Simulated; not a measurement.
# GaAs monolayer: optical mode 1 A1 to A' against strain, fitted and tested on a withheld row

System: GaAs monolayer, 1 Ga and 1 As in the cell.

Method: DFT PBEsol, scalar-relativistic, plane waves, PAW; PAW set soft_1. Settings shared by all rows: cutoff 420 eV, 9×9×1 k-mesh. The width is clamped, so the contraction across the strain that a free sheet shows is left out. These are harmonic frequencies at zero temperature: anharmonic shifts, linewidths and thermal expansion are left out. The starting cell was built on a prototype and not taken from a measurement. The PAW files were made for PBE; the program adapts parts of them to the functional of the run, but their partial waves stay those of PBE, an approximation that was not tested in this session. Only the zone centre was solved, so an instability at another wavevector cannot show here. In a sheet the LO-TO splitting vanishes at the zone centre, so no such term is missing here.

Optical modes are counted from below at rest and tracked from member to member by their patterns, and modes that stay within 0.3 cm⁻¹ of each other stand once; the cell is clamped and the atoms are relaxed.

The table, with one value held back:

| strain (%) | optical mode 1 A1 to A' (cm⁻¹) |
| --- | --- |
| -3 | 148.23 |
| -2 | 145.12 |
| -1 | 142.25 |
| 0 | ? |
| 1 | 137.36 |
| 2 | 135.31 |
| 3 | 133.56 |
| 4 | 132.13 |
| 5 | 131.01 |

Q: What optical mode 1 A1 to A' should the row at strain = 0 % hold? Fit a suitable law to the other rows.

**Law.** A mode that keeps its pattern shifts smoothly with strain, linearly at first; a cubic holds the slope and its change. In symbols, ω = c0 + c1 x + c2 x² + c3 x³, x in %, with optical mode 1 A1 to A' in cm⁻¹.

**Fit.** Least squares on 8 rows gives c0 = 139.667, c1 = -2.4588, c2 = 0.13685 and c3 = 0.0017087.

| strain (%) | computed | fit | computed − fit |
| --- | --- | --- | --- |
| -3 | 148.23 | 148.229 | 0.001 |
| -2 | 145.12 | 145.118 | 0.002 |
| -1 | 142.25 | 142.261 | -0.011 |
| 1 | 137.36 | 137.347 | 0.013 |
| 2 | 135.31 | 135.310 | 0.000 |
| 3 | 133.56 | 133.568 | -0.008 |
| 4 | 132.13 | 132.131 | -0.001 |
| 5 | 131.01 | 131.008 | 0.002 |

At zero strain the mode shifts by -2.46 cm⁻¹, or -1.76 %, for each percent of strain.

**Prediction.** At strain = 0 % the law predicts 139.667 cm⁻¹. The computed value is 139.66 cm⁻¹, within one unit of its last digit of the prediction. The row lies between fitted rows, so this is an interpolation. The miss is of the size of the rounding of the printed values.

Measured cost of this study's runs, whether or not they are used above (PBEsol, GaAs, 2 atoms, k-mesh 9×9×1, cutoff 420 eV), all on 4 threads of Arm Neoverse V1, shared host:

| run | runs | wall time |
| --- | --- | --- |
| cell relaxation | 2 | 8.8 to 13 s each |
| DFPT phonons | 9 | 25 to 32 s each |
| relaxation of atoms | 8 | 16 to 17 s each |

[Hosts, paths, dates, database ids (printed as entryN), source tags and the programs' standing remarks are cut or masked in the printed files.]
